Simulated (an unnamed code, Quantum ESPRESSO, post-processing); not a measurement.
# The work function of Ir(100), 5 layers, one monolayer of P on bridge sites, level by level, part 2 of 2

Aim: the work function of each face of Ir(100), 5 layers, one monolayer of P on bridge sites, and how it moves with functional, pseudopotentials and boundary condition.

Quantum ESPRESSO 7.5; plane-wave DFT, PBE, GBRV ultrasoft pseudopotentials; geometry and cross-check by the unnamed code with PAW datasets.

So far. Step 9 (Ground state: LDA, GBRV ultrasoft): The upper face goes from 4.993 eV (PBE, GBRV) to 5.211 eV, a change of +0.218 eV. Step 11 (SCF with pw.x: revPBE, GBRV ultrasoft): The upper face goes from 4.993 eV (PBE, GBRV) to 4.906 eV, a change of -0.087 eV.

### Step 13. Potential by pp.x

Input file nodip.pot.in:

```
&inputpp
  prefix = 'nodip'
  outdir = './out'
  filplot = 'nodip.pot.dat'
  plot_num = 11
/
```

Launch:

```
$ OMP_NUM_THREADS=1 mpirun -n 4 pp.x -in nodip.pot.in > nodip.pot.out
```

The potential energy, planar mean oscillates, so the rows of the table below give means over windows of 2 Å about each position, cut where the curve ends. Its maxima inside the range that stand out by 2 % of the span (Å: eV): 9.2: -3.90, 11.2: -4.36, 13.1: -3.84, 15.1: -3.29, 17.1: -2.78. Its minima: 8.3: -22.3, 10.2: -23.0, 12.1: -23.0, 14.1: -22.8, 16.1: -22.7, 18.0: -17.3.

Electrostatic potential energy of an electron; zero at the Fermi level. Potential energy, planar mean against z; means over each step:

```tsv
z (Å)	potential energy, planar mean (eV)
1.00	5.34
3.00	5.42
5.00	5.47
7.00	-0.00931
9.00	-14.0
11.00	-14.5
13.00	-14.1
15.00	-13.3
17.00	-12.1
19.00	-1.70
21.00	5.05
23.00	5.15
25.00	5.23
```

The vacuum now slopes by 40 meV/Å: the images' field stands in it, and it also polarises the slab.

### Step 14. All levels side by side

All levels:

```tsv
level	upper face (eV)	lower face (eV)	dipole (e Å)	CPU time (s)
QE PBE GBRV, sawtooth	4.991	5.564	0.02334	-
QE PBE GBRV, ESM bc1	4.993	5.561	-	-
QE LDA GBRV ultrasoft, ESM bc1	5.211	5.927	-	-
QE revPBE GBRV ultrasoft, ESM bc1	4.906	5.434	-	-
QE PBE GBRV, periodic uncorrected (sloping vacuum, so no single level)	5.176	5.397	-	-
unnamed-code PBE PAW, sawtooth (time of the whole relaxation)	4.982	5.57	0.02393	167.1
```

The times are CPU seconds on a shared host.

### Step 15. SCF with pw.x, with ecutwfc = 20, ecutrho = 100 and K_POINTS = [5, 5, 1]

How much does a setting matter? One run is repeated with a change.

Input file esm.w0.in:

```
&control
  prefix = 'esm.w0'
  outdir = './out'
  pseudo_dir = './pseudo'
  calculation = 'scf'
  tprnfor = .true.
/
&system
  ibrav = 0
  nat = 6
  ntyp = 2
  ecutwfc = 20
  ecutrho = 100
  occupations = 'smearing'
  smearing = 'mv'
  degauss = 0.02
  assume_isolated = 'esm'
  esm_bc = 'bc1'
/
&electrons
  conv_thr = 1e-07
  mixing_beta = 0.4
  electron_maxstep = 120
  mixing_mode = 'local-TF'
/
ATOMIC_SPECIES
  Ir  192.2170  ir_pbe_v1.2.uspp.F.UPF
  P   30.9738  p_pbe_v1.5.uspp.F.UPF
CELL_PARAMETERS angstrom
  2.71529003980000 0.00000000000000 0.00000000000000
  0.00000000000000 2.71529003980000 0.00000000000000
  0.00000000000000 0.00000000000000 26.68000000000000
ATOMIC_POSITIONS crystal
  Ir  0.000000000000 0.000000000000 -0.181530649793
  Ir  0.500000000000 0.500000000000 -0.109566631793
  Ir  0.000000000000 0.000000000000 -0.037602613793
  Ir  0.500000000000 0.500000000000 0.035391403978
  Ir  0.000000000000 0.000000000000 0.110415675896
  P   0.500000000000 0.000000000000 0.181530649793
K_POINTS automatic
  5 5 1 0 0 0
```

Launch:

```
$ OMP_NUM_THREADS=1 mpirun -n 4 pw.x -nk 2 -in esm.w0.in > esm.w0.out
```

The changed values were drawn from a wide range, not chosen for quality; the comparison shows what they did here together.

Beside the run it was changed from:

```tsv
quantity	this run	unchanged run	difference
vacuum line at the upper end of the cell, over the Fermi level (eV)	5.057	4.993	0.065
vacuum line at the lower end of the cell, over the Fermi level (eV)	5.673	5.561	0.11
free energy (eV)	-12567.77	-12575.65	7.9
SCF iterations	42	44
```

The free energy moves by +1.3e+03 meV an atom.

Levels move by up to 112 meV, so the change matters at the level of the results.

### Step 16. Ground state, with ecutrho = 40

Another try, with an input changed as a hurried user might.

Input file esm.bad.in:

```
&control
  prefix = 'esm.bad'
  outdir = './out'
  pseudo_dir = './pseudo'
  calculation = 'scf'
  tprnfor = .true.
/
&system
  ibrav = 0
  nat = 6
  ntyp = 2
  ecutwfc = 40
  ecutrho = 40
  occupations = 'smearing'
  smearing = 'mv'
  degauss = 0.02
  assume_isolated = 'esm'
  esm_bc = 'bc1'
/
&electrons
  conv_thr = 1e-07
  mixing_beta = 0.4
  electron_maxstep = 100
  mixing_mode = 'local-TF'
/
ATOMIC_SPECIES
  Ir  192.2170  ir_pbe_v1.2.uspp.F.UPF
  P   30.9738  p_pbe_v1.5.uspp.F.UPF
CELL_PARAMETERS angstrom
  2.71529003980000 0.00000000000000 0.00000000000000
  0.00000000000000 2.71529003980000 0.00000000000000
  0.00000000000000 0.00000000000000 26.68000000000000
ATOMIC_POSITIONS crystal
  Ir  0.000000000000 0.000000000000 -0.181530649793
  Ir  0.500000000000 0.500000000000 -0.109566631793
  Ir  0.000000000000 0.000000000000 -0.037602613793
  Ir  0.500000000000 0.500000000000 0.035391403978
  Ir  0.000000000000 0.000000000000 0.110415675896
  P   0.500000000000 0.000000000000 0.181530649793
K_POINTS automatic
  10 10 1 0 0 0
```

Launch:

```
$ OMP_NUM_THREADS=1 mpirun -n 4 pw.x -nk 4 -in esm.bad.in > esm.bad.out
```

The program refused the input before any cycle.

The program's message: “Error in routine set_cutoff (1): ecutrho <= ecutwfc?!?”

The change that led to it: system.ecutrho = 40.

The message: “set_cutoff (1): ecutrho <= ecutwfc?!?”. ecutrho can't lie under ecutwfc; four times for norm-conserving files and more for ultrasoft ones is the rule.

### Step 17. The arithmetic

In the first self-consistent run, on its own zero, the Fermi level is 6.707 eV and the upper vacuum level 11.698 eV: φ = 11.698 − (6.707) = 4.991 eV.

The dipole of 0.1121 D is 0.0233 e Å (1 D = 0.20819 e Å). A dipole layer steps the potential by e p/(ε₀A), with e/ε₀ = 180.95 V Å: 180.95 × 0.0233 / 7.373 = 0.573 eV, against 0.573 eV between the two work functions.

### Step 18. Results

```yaml
work_function_of_the_covered_face_pbe_gbrv: 4.99 eV
work_function_of_the_bare_face_pbe_gbrv: 5.56 eV
covered_face_by_esm: 4.99 eV
dipole_along_the_normal: 0.0233 e·Å
covered_face_by_dft: 4.98 eV
```

In words: At the first level (PBE, GBRV ultrasoft) the work function comes to 4.99 eV on the upper face and 5.56 eV on the lower. The P layer ends 1.90 Å above the top metal plane and lowers the work function by 0.57 eV against the bare face. This is the step −180.95 p/A = -0.57 eV of the slab's dipole p = 0.02334 e Å, which the dipole correction builds in. The bare face is held at bulk positions, so it is no relaxed clean surface. ESM differs from the periodic treatment by +1 meV on the upper face and -3 meV on the lower. Over the levels tried, the uncorrected run apart, the upper face spans 4.91 eV (QE revPBE GBRV ultrasoft, ESM bc1) to 5.21 eV (QE LDA GBRV ultrasoft, ESM bc1). Without a correction the vacuum potential slopes by 40 meV/Å, so no single vacuum level can be read. Quantum ESPRESSO and the unnamed code give 4.99 and 4.98 eV for the upper face, which agree. The unnamed code ran with Fermi-Dirac smearing of 0.1 eV against cold smearing of 0.02 Ry, which alone can move a level by some tens of meV. With 10×10 points and so few layers the values hold to some 0.05 to 0.1 eV. The slab is cut at a tabulated measured bulk lattice constant, given to two decimals. A full 1×1 monolayer may not be the stable structure at this coverage. Spin-orbit coupling is left out; depending on the atoms that carry the levels of interest, it can split and shift them by tenths of an eV to an eV or more.

[Logs are printed without paths, hosts, clocks, repeated set-up lines and the standing remarks that a program may print on its own settings, such as how far it seeks lower states.]

[Hosts, paths, dates, database ids (printed as entryN), source tags and the programs' standing remarks are cut or masked in the printed files.]

[Maps of the electrostatic potential energy from the unnamed code leave out the sawtooth potential of an applied field or a dipole correction, so their vacuum need not be flat; planar profiles and work functions include it.]
